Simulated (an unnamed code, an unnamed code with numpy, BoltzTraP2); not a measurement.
# Strain and the band edges of NaBeBr3 (invented, started as perovskite), part 2 of 2

Aim: how do the band edges of NaBeBr3 (invented, started as perovskite) move and split under small strains? The cell was relaxed beforehand at this level; its volume lies 8.7 % over that of the starting entry.

unnamed code; DFT PBE, scalar-relativistic, plane waves, PAW.

So far. Step 7 (Strained cell: along z, -0.5 %): The run ends at a pressure of 0.18 GPa. Step 8 (Strained cell: shear along [111], +0.5 %): The run ends at a pressure of 0.01 GPa.

## 9. Strained cell: shear along [111], -0.5 %

The opposite sign, so that central differences cancel the even orders.

The cell differs from the one that the last finished run ended in (α 89.4 → 90.6°, β 89.4 → 90.6°, γ 89.4 → 90.6°).

input.yaml

```yaml
crystal:
  lattice:
    - [4.9554749052, -0.0247773745, -0.0247773745]
    - [-0.0247773745, 4.9554749052, -0.0247773745]
    - [-0.0247773745, -0.0247773745, 4.9554749052]
  atoms:
    - { symbol: Na, position: [0.0, 0.0, 0.0] }
    - { symbol: Be, position: [0.5, 0.5, 0.5] }
    - { symbol: Br, position: [0.5, 0.5, 0.0] }
    - { symbol: Br, position: [0.5, 0.0, 0.5] }
    - { symbol: Br, position: [0.0, 0.5, 0.5] }
kpoints:
  mp_grid: { grid: [4, 4, 4] }
hamiltonian:
  xc: pbe
scf:
  occupations: { method: gaussian, width: 0.01 }
  n_extra_bands: 9
output:
  forces: true
  stress: true
  eigenvalues: true
  eigenstates: { kpoints: [[0.0, 0.0, 0.0], [0.5, 0.5, 0.5]] }
  write_potential: true
  volumetric_format: npy
```

Launch:

```console
$ dft run input.yaml --threads 4 --pin off --max-ram 9216MiB --backend cpu --events-out ev --progress --plain --runs-dir out
```

Numbers of over 12 decimals in the logs are rounded to 6 here.

What it wrote:

```text
[...]
Crystal: 5 atoms, lattice volume = 121.681 Å³
Basis set: ecut = 420 eV, 2403 PW (Γ), exchange–correlation on 72×72×72 points (8 copies of the dense FFT grid, shifted against one another)
Bands: 25, of which v1, the nominal top of the filled ones, is band 16 counted from 1 (15 counted from 0)
Symmetry: 12 space group operations
[...]
k-points: 13 of 64
[...]
k-point 0: bands = [... 12 lower, 2.1782, 2.5036, 2.5036, 2.5757, 4.2414, 6.5585, 10.1154, 10.1154, ... 5 higher]
  k-point 1: bands = [... 12 lower, 1.8900, 1.9894, 2.3637, 2.4652, 5.2301, 7.5089, 9.9258, 10.6761, ... 5 higher]
  k-point 2: bands = [... 12 lower, 1.5162, 1.8111, 2.3415, 2.4532, 7.1959, 7.7038, 8.9954, 9.6603, ... 5 higher]
  k-point 12: bands = [... 12 lower, 2.2877, 3.2742, 3.2742, 3.2810, 6.9354, 7.1488, 7.1912, 7.1912, ... 5 higher]
[key lines of the parts left out:]
SCF converged after 6 iterations
Free energy (F): -9933.039488 eV
Fermi energy:    3.761220 eV
P = ⅓ Tr σ = 0.0134 GPa (0.134 kbar)
```

The job ended after 0.98 s (4 threads of Arm Neoverse V2, shared host; peak memory 0.38 GiB; 3.3 s of CPU time).

From the run's Fermi level; bands 1 to 16 are filled. Levels at the listed points:

```
 k1   k2   k3  band 14 (eV)  band 15 (eV)  band 16 (eV)  band 17 (eV)  band 18 (eV)  band 19 (eV)
  0    0    0        -1.258        -1.258        -1.185        0.4802         2.797         6.354
0.5  0.5  0.5       -0.4871       -0.4871       -0.4802         3.174         3.388          3.43
```

The run ends at a pressure of 0.01 GPa.

## 10. Deformation potentials

Levels of different cells share no zero. Differences between bands need none; single edges are taken against the potential at the nuclei and a deep semicore band.

This step: DFT PBE, scalar-relativistic, plane waves, PAW (unnamed code with numpy post-processing).

This step gave:

| Item | Value |
| --- | --- |
| bulk modulus | 34.5 GPa |
| conduction volume potential | -1.051 eV, from the deepest semicore band |
| valence volume potential | -0.034 eV, from the deepest semicore band |
| C11 | 42.3 GPa |
| C12 | 30.6 GPa |
| C44 | 25 GPa |
| effective acoustic potentials | 1.05 eV, electrons, as the scattering model takes them: the volume part, with a shear part where a uniaxial potential or b and d were obtained; below cubic symmetry the r.m.s. over the strain directions that were run, each counted once |
| volume deformation potential of the gap | -1.017 eV, dE_gap/dlnV |
| pressure coefficient of the gap | 29.5 meV/GPa |

Central differences at +-0.005; hydro per unit volume strain; trig: xy = yz = xz; mean over a degenerate set; potential at the nuclei: smooth potential under a Gaussian of 0.2 Å, mean over atoms; neither reference gives absolute potentials. Deformation, by row:

```
strain        band  point  kx (Å⁻¹)  ky (Å⁻¹)  kz (Å⁻¹)  dE/d(strain), from the electrostatic potential at the nuclei (eV)  the same from the deepest semicore band (eV)  lowest branch less the mean (eV)  highest branch less the mean (eV)
 hydro  conduction      Γ         0         0         0                                                               -1.8                                        -1.051                                 -                                  -
 hydro     valence      R    -0.634    -0.634    -0.634                                                             -0.782                                        -0.034                                 0                                  0
    zz  conduction      Γ         0         0         0                                                             -1.802                                        -1.049                                 -                                  -
    zz     valence      R    -0.634    -0.634    -0.634                                                             -0.783                                        -0.029                            -1.215                               2.43
  trig  conduction      Γ         0         0         0                                                             -0.004                                         0.008                                 -                                  -
  trig     valence      R    -0.634    -0.634    -0.634                                                             -0.004                                         0.008                            -1.136                              0.568
```

One per cent more volume, by uniform scaling, moves the gap of 0.97 eV by -10 meV.

## 11. Outcome

| Quantity | Value |
| --- | --- |
| bulk modulus | 34.5 GPa |
| conduction volume potential | -1.051 eV, from the deepest semicore band |
| valence volume potential | -0.034 eV, from the deepest semicore band |
| C11 | 42.3 GPa |
| C12 | 30.6 GPa |
| C44 | 25 GPa |
| effective acoustic potentials | 1.05 eV, electrons, as the scattering model takes them: the volume part, with a shear part where a uniaxial potential or b and d were obtained; below cubic symmetry the r.m.s. over the strain directions that were run, each counted once |
| volume deformation potential of the gap | -1.017 eV, dE_gap/dlnV |
| pressure coefficient of the gap | 29.5 meV/GPa |

The gap changes by -1.02 eV per unit of uniform volume strain, and by 30 meV per GPa of hydrostatic pressure. Uniform shrinking of the cell opens the gap. Differences between bands need no reference. Shifts of a single edge depend on the reference, and neither one used here is absolute. Spin–orbit coupling is left out, which can shift and split bands of the heavier elements. The structure was built on a prototype and is not known to exist; its stability against other structures was not tested. A zone-centre mode is imaginary: this structure is unstable and would distort.

[Launcher and loader lines and one remark on files are left out of these logs.]

[Logs are printed without paths, hosts, clocks, repeated set-up lines and the standing remarks that a program may print on its own settings, such as how far it seeks lower states.]

[Hosts, paths, dates, database ids (printed as entryN), source tags and the programs' standing remarks are cut or masked in the printed files.]
